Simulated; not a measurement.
# Simulated STM of Al(210), part 3 of 3

What would an STM show on Al(210) at several biases?

Plane-wave DFT, PBE-D3(BJ), built-in PAW (the session's first sound run).

So far, work function, upper face (eV): step 2 (relaxation) 4.23; step 3 (band densities for the images) 4.24.

**4. Varying the input**

Level of this step: plane-wave DFT, PBE-D3(BJ), built-in PAW; Tersoff-Hamann images.

A run with a changed input: it repeats the earlier run that gave the images with kpoints.mp_grid.grid from [16, 14, 1] to [4, 4, 1]; its output block differs too.

input.yaml reads:

```yaml
crystal:
  lattice:
    - [4.05, 0.0, 0.0]
    - [-2.025, 4.52803765, 0.0]
    - [0.0, 0.0, 25.150467778]
  atoms:
    - { symbol: Al, position: [0.1, 0.2, 0.337965881] }
    - { symbol: Al, position: [0.8, 0.6, 0.373973463] }
    - { symbol: Al, position: [0.5, 0.0, 0.409981045] }
    - { symbol: Al, position: [0.1962441713, 0.3917659684, 0.4447871683] }
    - { symbol: Al, position: [0.8905519787, 0.7789007089, 0.4804854062] }
    - { symbol: Al, position: [0.586613872, 0.1706045707, 0.5161135029] }
    - { symbol: Al, position: [0.2790634003, 0.5543485569, 0.5500067778] }
    - { symbol: Al, position: [-0.0203391209, -0.0460159096, 0.5862276302] }
    - { symbol: Al, position: [0.6739729831, 0.3424546419, 0.6259378867] }
    - { symbol: Al, position: [0.3720160585, 0.7355983695, 0.6532092631] }
kpoints:
  mp_grid: { grid: [4, 4, 1] }
hamiltonian:
  xc: pbe
  dispersion: d3bj
scf:
  occupations: { method: fermi_dirac, width: 0.05 }
  convergence: { dr2_threshold: 1.0e-09 }
  n_extra_bands: 22
efield:
  axis: 3
  dipole_correction: true
  ramp_position: 0.97
  ramp_width: 0.06
output:
  band_densities: [{ e_range: [-0.5, 0] }, { e_range: [0, 0.5] }]
  write_potential: true
  write_density: true
  volumetric_format: npy
```

On the command line:

```sh
$ dft run input.yaml --threads 2 --pin off --max-ram 3072MiB --backend cpu --events-out ev --progress --plain --runs-dir out
```

Numbers of over 12 decimals in the logs are rounded to 6 here.

Output:

```text
[...]
Crystal: 10 atoms, lattice volume = 461.223 Å³
Basis set: ecut = 420 eV, 9049 PW (Γ)
Bands: 37, of which v1, the nominal top of the filled ones, is band 15 counted from 1 (14 counted from 0)
Symmetry: 1 space group operations
[...]
k-points: 10 of 16 (time reversal used)
[...]
SCF iter   1: F=—  HF=-5375.083574 eV  |F-HF|=—  |Δ(HF+E_count)|=         —  Δρ=1.23e-3  dr2=2.48e-2  ethr=1.77e-3  p=-0.003 e·Å  D=-1.28e-3 V/Å  ΔV_dip=0.03 eV  dr2_dipole=1.12e-3  V_vac-E_F(+/−)=4.12/4.09 eV  ⟨swp⟩=8.2  Hψ=2124  notcnv=0  defer=86
[...]
SCF iter   8: F=-5375.080442 eV  HF=-5375.080442 eV  |F-HF|=8.55e-11  |Δ(HF+E_count)|=   9.49e-9  Δρ=2.32e-7  dr2=5.93e-10  ethr=3.33e-12  p=0.001 e·Å  D=2.90e-4 V/Å  ΔV_dip=-0.01 eV  dr2_dipole=3.95e-12  V_vac-E_F(+/−)=4.27/4.28 eV  ⟨swp⟩=18.2  Hψ=2538  notcnv=0
SCF 1 converged in 8 iterations: F = -5375.080442 eV  dr2 = 5.93e-10
[...]
SCF converged after 8 iterations
Free energy (F): -5375.080442 eV
[...]
Internal energy: -5375.047515 eV  (E = F + TS)
E sigma→0 (E₀):  -5375.063978 eV
Entropy (-TS):   -0.032927 eV (-3.293 meV/atom)
Fermi energy:    0.126513 eV
Dipole field:    D = 0.000292 V/Å  (p = 0.000744 e·Å, saw-weighted, corrected)
Work function:   Φ+ = 4.2741 eV   Φ− = 4.2814 eV
[...]
--- Band table (eV; the first three rows and the last of 10) ---
  k-point 0: bands = [... 11 lower, -0.7526, -0.5709, -0.1490, 0.2689, 0.3948, 0.6172, 0.7879, 1.4486, ... 18 higher]
  k-point 1: bands = [... 11 lower, -0.5999, -0.3147, 0.1831, 0.6979, 0.7836, 1.2927, 1.3914, 1.5924, ... 18 higher]
  k-point 2: bands = [... 11 lower, -1.0352, -0.9824, 0.1846, 0.4014, 0.9462, 1.5557, 2.3335, 2.5988, ... 18 higher]
  k-point 9: bands = [... 11 lower, -2.6798, -1.5588, -1.0410, -0.5657, -0.0814, 0.5519, 1.1362, 1.4625, ... 18 higher]
--- Band densities, each state counted as filled ---
  window                                       electrons  max residual (eV)  cut levels
  e_range: [-0.5, 0]                            2.625000             6.9e-6           0
  e_range: [0, 0.5]                             2.125000             9.4e-5           0
```

It took 9.5 s on 2 threads of Arm Neoverse V1, shared host; peak memory 0.61 GiB.

```
                                    quantity  this run  earlier run  difference
              work function, upper face (eV)     4.274        4.236       0.038
               dipole along the normal (e·Å)   7.44e-4     0.001051     -3.1e-4
              decay constant at -0.5 V (Å⁻¹)     1.136        1.132      0.0040
corrugation at -0.5 V, setpoint from 3 Å (Å)    0.7500       0.7010       0.049
              decay constant at +0.5 V (Å⁻¹)     1.106        1.131      -0.026
corrugation at +0.5 V, setpoint from 3 Å (Å)    0.8614       0.9094      -0.048
```

What moves beyond 0.01 in its unit (for the dipole 0.5 % and 5e-5 e·Å, for corrugations under 0.1 Å a tenth of their size): dipole along the normal (-0.000307 e·Å), corrugation at -0.5 V, setpoint from 3 Å (+0.049 Å), corrugation at +0.5 V, setpoint from 3 Å (-0.048 Å), work function, upper face (+0.0377 eV) and decay constant at +0.5 V (-0.0257 Å⁻¹).

The change shows in the results, which are not taken further.

**5. Varying the input**

Another changed input: it repeats the earlier run that gave the images with basis.ecutwfc to 350 eV, scf.occupations.method from fermi_dirac to cold and scf.occupations.width from 0.05 to 0.005; its output block differs too.

Changes to input.yaml since step 4:

```diff
@@ -17,3 +17,3 @@
 kpoints:
-  mp_grid: { grid: [4, 4, 1] }
+  mp_grid: { grid: [16, 14, 1] }
 hamiltonian:
@@ -22,3 +22,3 @@
 scf:
-  occupations: { method: fermi_dirac, width: 0.05 }
+  occupations: { method: cold, width: 0.005 }
   convergence: { dr2_threshold: 1.0e-09 }
@@ -35 +35,3 @@
   volumetric_format: npy
+basis:
+  ecutwfc: "350 eV"
```

Output:

```text
Warning: basis.ecutwfc = 350 eV is below the records' recommended 420 eV, and the density's cutoff is lower with it unless basis.ecutrho_ratio is high enough to keep the records' density cutoff: compare with a run at a higher cutoff
[...]
Crystal: 10 atoms, lattice volume = 461.223 Å³
Basis set: ecut = 350 eV, 6903 PW (Γ)
Bands: 37, of which v1, the nominal top of the filled ones, is band 15 counted from 1 (14 counted from 0)
Symmetry: 1 space group operations
[...]
k-points: 114 of 224 (time reversal used)
[...]
SCF iter   1: F=—  HF=-5375.022215 eV  |F-HF|=—  |Δ(HF+E_count)|=         —  Δρ=1.06e-3  dr2=3.60e-2  ethr=1.77e-3  p=-0.003 e·Å  D=-1.28e-3 V/Å  ΔV_dip=0.03 eV  dr2_dipole=1.46e-3  V_vac-E_F(+/−)=4.05/4.01 eV  ⟨swp⟩=8.4  Hψ=23514  notcnv=0  defer=1121
[...]
SCF iter  10: F=-5375.021278 eV  HF=-5375.021278 eV  |F-HF|=3.27e-10  |Δ(HF+E_count)|=   4.23e-9  S|Δr|=    0.00e0  Δρ=2.53e-7  dr2=9.71e-10  ethr=3.33e-12  p=0.001 e·Å  D=3.23e-4 V/Å  ΔV_dip=-0.01 eV  dr2_dipole=1.31e-10  V_vac-E_F(+/−)=4.22/4.23 eV  ⟨swp⟩=18.3  Hψ=31491  notcnv=0
SCF 1 converged in 10 iterations: F = -5375.021278 eV  dr2 = 9.71e-10
[...]
SCF converged after 10 iterations
Stability not checked: this state was not tested for a lower state beside it, because cold or Methfessel-Paxton smearing, or corrected tetrahedra, fill the levels in a way that the test cannot read (fill_not_monotonic; see scf.lower_state_search)
Free energy (F): -5375.021278 eV
[...]
Internal energy: -5375.021230 eV  (E = F + TS)
E sigma→0 (E₀):  -5375.021262 eV
Entropy (-TS):   -0.000048 eV (-0.005 meV/atom)
Fermi energy:    0.189782 eV
Step filling:    the computed levels leave a gap of 0.0002 eV = 0.0 smearing widths at the electron count; against every level under it full and every level over it empty, smearing changes F+E_penalty+E_count by -0.033 meV and its σ→0 estimate by -0.017 meV
Dipole field:    D = 0.000333 V/Å  (p = 0.000848 e·Å, saw-weighted, corrected)
Work function:   Φ+ = 4.2180 eV   Φ− = 4.2263 eV
[...]
--- Band table (eV; the first three rows and the last of 114) ---
  k-point 0: bands = [... 11 lower, -0.7894, -0.5728, -0.1631, 0.2687, 0.3846, 0.5714, 0.7492, 1.4399, ... 18 higher]
  k-point 1: bands = [... 11 lower, -0.5646, -0.3380, -0.0764, 0.1364, 0.5590, 0.7920, 0.8452, 1.1735, ... 18 higher]
  k-point 2: bands = [... 11 lower, -0.4801, -0.4766, -0.0925, 0.2749, 0.3283, 1.0328, 1.0740, 1.5064, ... 18 higher]
  k-point 113: bands = [... 11 lower, -2.6858, -1.5651, -1.0437, -0.5676, -0.0880, 0.5475, 1.1378, 1.4560, ... 18 higher]
--- Band densities, each state counted as filled ---
  window                                       electrons  max residual (eV)  cut levels
  e_range: [-0.5, 0]                            2.053571             1.2e-5           0
  e_range: [0, 0.5]                             2.571429             5.0e-4           0
```

It took 93 s on 2 threads; peak memory 1.7 GiB.

```
                                    quantity  this run  earlier run  difference
              work function, upper face (eV)     4.218        4.236      -0.018
               dipole along the normal (e·Å)   8.48e-4     0.001051     -2.0e-4
              decay constant at -0.5 V (Å⁻¹)     1.132        1.132     -5.7e-4
corrugation at -0.5 V, setpoint from 3 Å (Å)    0.6832       0.7010      -0.018
              decay constant at +0.5 V (Å⁻¹)     1.130        1.131     -0.0016
corrugation at +0.5 V, setpoint from 3 Å (Å)    0.9133       0.9094      0.0039
```

What moves beyond 0.01 in its unit (for the dipole 0.5 % and 5e-5 e·Å, for corrugations under 0.1 Å a tenth of their size): dipole along the normal (-0.000203 e·Å), work function, upper face (-0.0184 eV) and corrugation at -0.5 V, setpoint from 3 Å (-0.0179 Å).

The change shows in the results, which are not taken further.

**6. Summary of results**

| Quantity | Value |
| --- | --- |
| work function | 4.24 eV |
| filled states, sample bias -0.1 V, setpoint the mean density at 3 Å | corrugation 0.63 Å, highest over Al |
| filled states, sample bias -0.1 V, setpoint the mean density at 5 Å | corrugation 0.27 Å, highest over Al |
| filled states, sample bias -0.5 V, setpoint the mean density at 3 Å | corrugation 0.70 Å, highest over Al |
| filled states, sample bias -0.5 V, setpoint the mean density at 5 Å | corrugation 0.25 Å, highest over Al |
| filled states, sample bias -1 V, setpoint the mean density at 3 Å | corrugation 0.72 Å, highest over Al |
| filled states, sample bias -1 V, setpoint the mean density at 5 Å | corrugation 0.25 Å, highest over Al |
| empty states, sample bias +0.1 V, setpoint the mean density at 3 Å | corrugation 0.64 Å, highest over Al |
| empty states, sample bias +0.1 V, setpoint the mean density at 5 Å | corrugation 0.25 Å, highest over Al |
| empty states, sample bias +0.5 V, setpoint the mean density at 3 Å | corrugation 0.91 Å, highest over Al |
| empty states, sample bias +0.5 V, setpoint the mean density at 5 Å | corrugation 0.36 Å, highest over Al |
| empty states, sample bias +1 V, setpoint the mean density at 3 Å | corrugation 0.77 Å, highest over Al |
| empty states, sample bias +1 V, setpoint the mean density at 5 Å | corrugation 0.31 Å, highest over Al |

In words: The bright spots lie over Al in the filled states and over Al in the empty states, with corrugations from 0.25 to 0.91 Å. Between 3 and 5 Å the density falls as exp(−2κz) with κ from 1.10 to 1.17 Å⁻¹, so the current drops by a factor of 9.0 to 10 per ångström. On this stepped face the corrugation is mostly the profile of the step. Windows of 0.1 eV or less hold few states of the mesh, so their images are sensitive to sampling. The Tersoff-Hamann model takes an s-wave tip and leaves out forces between tip and sample. The in-plane cell was held at the value typed in, not relaxed.

[Logs are printed without paths, hosts, clocks, repeated set-up lines and the standing remarks that a program may print on its own settings, such as how far it seeks lower states.]

[Hosts, paths, dates, database ids (printed as entryN), source tags and the programs' standing remarks are cut or masked in the printed files.]
